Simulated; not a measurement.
# F-CC-F chair bilayer (AA) in a perpendicular field, part 2 of 2

Wanted: the out-of-plane response of the F-CC-F chair bilayer (AA). A positive field points along +c.

Plane-wave DFT, PBE-D4, built-in PAW (the session's first sound run).

So far, equivalent conductor thickness p/(ε₀AE) (Å): step 9 (response, atoms held) 6.89; step 12 (ions relaxed) 7.23.

## Step 15: Response at this level

This step: plane-wave DFT, LDA, built-in PAW; response to a field along the normal, atoms held.

The two signs of the field give the slope at this level.

Numbers from this step:

```
equivalent conductor thickness p/(ε₀AE) : 6.909 Å
```

The induced dipole is that of a conductor 6.91 Å thick.

## Step 16: Same geometry, cutoff 420 eV, functional PBE

This step: plane-wave DFT, PBE, built-in PAW.

The geometry is kept and the functional is PBE; other changes against the main runs: SCF threshold 1.0e-10 → 1.0e-09 eV, k-mesh 24×24×1 → 12×12×1 and no dispersion term, which doesn't act on the electrons.

File input.yaml:

```yaml
crystal:
  lattice:
    - [2.5968363437, 0.0, 0.0]
    - [-1.2984181718, 2.2489262431, 0.0]
    - [0.0, 0.0, 27.15775376]
  atoms:
    - { symbol: F, position: [0.6666666667, 0.3333333333, 0.3313970691] }
    - { symbol: C, position: [0.6666666667, 0.3333333333, 0.3818934505] }
    - { symbol: C, position: [0.3333333333, 0.6666666667, 0.400012697] }
    - { symbol: F, position: [0.3333333333, 0.6666666667, 0.4504995005] }
    - { symbol: F, position: [0.6666666667, 0.3333333333, 0.5495004995] }
    - { symbol: C, position: [0.6666666667, 0.3333333333, 0.599987303] }
    - { symbol: C, position: [0.3333333333, 0.6666666667, 0.6181065495] }
    - { symbol: F, position: [0.3333333333, 0.6666666667, 0.6686029309] }
kpoints:
  mp_grid: { grid: [12, 12, 1] }
hamiltonian:
  xc: pbe
scf:
  occupations: { method: fermi_dirac, width: 0.02585 }
  convergence: { dr2_threshold: 1.0e-09 }
efield:
  axis: 3
  dipole_correction: true
  ramp_position: 0.97
  ramp_width: 0.06
  amplitude: 0.1
output:
  write_potential: true
  write_density: true
  volumetric_format: npy
```

Started as:

```sh
$ dft run input.yaml --threads 4 --pin off --max-ram 6144MiB --backend cpu --events-out ev --progress --plain --runs-dir out
```

The job ended after 1.4 s (4 threads of AMD EPYC 9R45, shared host; peak memory 0.52 GiB).

The dipole is 0.0222 e·Å.

## Step 17: Same geometry, cutoff 420 eV, functional PBE (run 2)

Changes to input.yaml since step 16:

```diff
@@ -26,3 +26,3 @@
   ramp_width: 0.06
-  amplitude: 0.1
+  amplitude: -0.1
 output:
```

Run time: 1.2 s. Hardware: 4 threads; peak memory 0.52 GiB.

The dipole is -0.0222 e·Å.

## Step 18: Response at this level

This step: plane-wave DFT, PBE, built-in PAW; response to a field along the normal, atoms held.

The induced dipole is that of a conductor 6.89 Å thick.

## Step 19: Same geometry, cutoff 500 eV, functional r2SCAN

This step: plane-wave DFT, r2SCAN, built-in PAW.

The geometry is kept and the functional is r2SCAN; other changes against the main runs: SCF threshold 1.0e-10 → 1.0e-09 eV, cutoff 420 → 500, k-mesh 24×24×1 → 12×12×1 and no dispersion term, which doesn't act on the electrons.

Changes to input.yaml since step 17:

```diff
@@ -17,3 +17,3 @@
 hamiltonian:
-  xc: pbe
+  xc: r2scan
 scf:
@@ -26,3 +26,3 @@
   ramp_width: 0.06
-  amplitude: -0.1
+  amplitude: 0.1
 output:
```

Elapsed: 3.2 s, on 4 threads; peak memory 0.84 GiB; 12 s of CPU time.

The dipole is 0.0220 e·Å.

## Step 20: Same geometry, cutoff 500 eV, functional r2SCAN (run 2)

Changes to input.yaml since step 19:

```diff
@@ -26,3 +26,3 @@
   ramp_width: 0.06
-  amplitude: 0.1
+  amplitude: -0.1
 output:
```

The job ended after 3.2 s (4 threads; peak memory 0.84 GiB).

The dipole is -0.0220 e·Å.

## Step 21: Response at this level

This step: plane-wave DFT, r2SCAN, built-in PAW; response to a field along the normal, atoms held.

The induced dipole is that of a conductor 6.80 Å thick.

## Step 22: Same geometry, cutoff 420 eV, functional HSE06

This step: plane-wave DFT, HSE06, built-in PAW.

The geometry is kept and the functional is HSE06; other changes against the main runs: SCF threshold 1.0e-10 → 1.0e-09 eV, k-mesh 24×24×1 → 12×12×1 and no dispersion term, which doesn't act on the electrons.

Changes to input.yaml since step 20:

```diff
@@ -17,3 +17,3 @@
 hamiltonian:
-  xc: r2scan
+  xc: hse06
 scf:
@@ -26,3 +26,3 @@
   ramp_width: 0.06
-  amplitude: -0.1
+  amplitude: 0.1
 output:
```

Elapsed: 27 s, on 4 threads; peak memory 3.8 GiB; 1.7 min of CPU time.

The dipole is 0.0217 e·Å.

## Step 23: Same geometry, cutoff 420 eV, functional HSE06 (run 2)

Changes to input.yaml since step 22:

```diff
@@ -26,3 +26,3 @@
   ramp_width: 0.06
-  amplitude: 0.1
+  amplitude: -0.1
 output:
```

Elapsed: 27 s, on 4 threads; peak memory 3.8 GiB.

The dipole is -0.0217 e·Å.

## Step 24: The series together

Times are for 4 threads of AMD EPYC 9R45, shared host. The runs compared:

```tsv
no.	functional	field	dipole along the normal (e·Å)	time	memory (GiB)
1	lda	0.1 V/Å	0.02230	1.4 s	0.52
2	lda	-0.1 V/Å	-0.02230	1.4 s	0.50
3	pbe	0.1 V/Å	0.02224	1.4 s	0.52
4	pbe	-0.1 V/Å	-0.02224	1.2 s	0.52
5	r2scan	0.1 V/Å	0.02196	3.2 s	0.84
6	r2scan	-0.1 V/Å	-0.02196	3.2 s	0.84
7	hse06	0.1 V/Å	0.02173	27 s	3.8
8	hse06	-0.1 V/Å	-0.02173	27 s	3.8
```

## Step 25: Response at this level

This step: plane-wave DFT, HSE06, built-in PAW; response to a field along the normal, atoms held.

The induced dipole is that of a conductor 6.73 Å thick.

## Step 26: What came out

```json
{"gap without field": "3.09 eV", "ionisation energy, upper face": "7.69 eV", "electron affinity, upper face": "4.60 eV", "equivalent conductor thickness, atoms held": "6.89 Å", "equivalent conductor thickness, atoms relaxed": "7.23 Å", "equivalent conductor thickness, LDA": "6.91 Å", "equivalent conductor thickness, PBE": "6.89 Å", "equivalent conductor thickness, r2SCAN": "6.80 Å", "equivalent conductor thickness, HSE06": "6.73 Å"}
```

The induced dipole equals that of a perfect conductor 6.89 Å thick, while the outer atoms lie 9.16 Å apart; an out-of-plane ε follows only once a thickness t is chosen, by 1 − 1/ε = 6.89 Å / t. The gap goes from 3.09 eV to 2.45 eV at 0.3 V/Å. In a field the lowest empty level of a wide-gap layer can be a state in the vacuum, whose place depends on the cell. Letting the atoms follow the field adds 0.34 Å to the equivalent conductor thickness: the ionic part of the response. Across the functionals the thickness runs from 6.73 to 6.91 Å; those runs use a coarser k-mesh, so they are to be compared with each other. With the field reversed the gap is 3.02 eV at -0.05 V/Å. Semilocal functionals give gaps that are too small, and excitons are not included.

[Logs are printed without paths, hosts, clocks, repeated set-up lines and the standing remarks that a program may print on its own settings, such as how far it seeks lower states.]

[Hosts, paths, dates, database ids (printed as entryN), source tags and the programs' standing remarks are cut or masked in the printed files.]

[Maps of the electrostatic potential energy from the program leave out the sawtooth potential of an applied field or a dipole correction, so their vacuum need not be flat; planar profiles and work functions include it.]
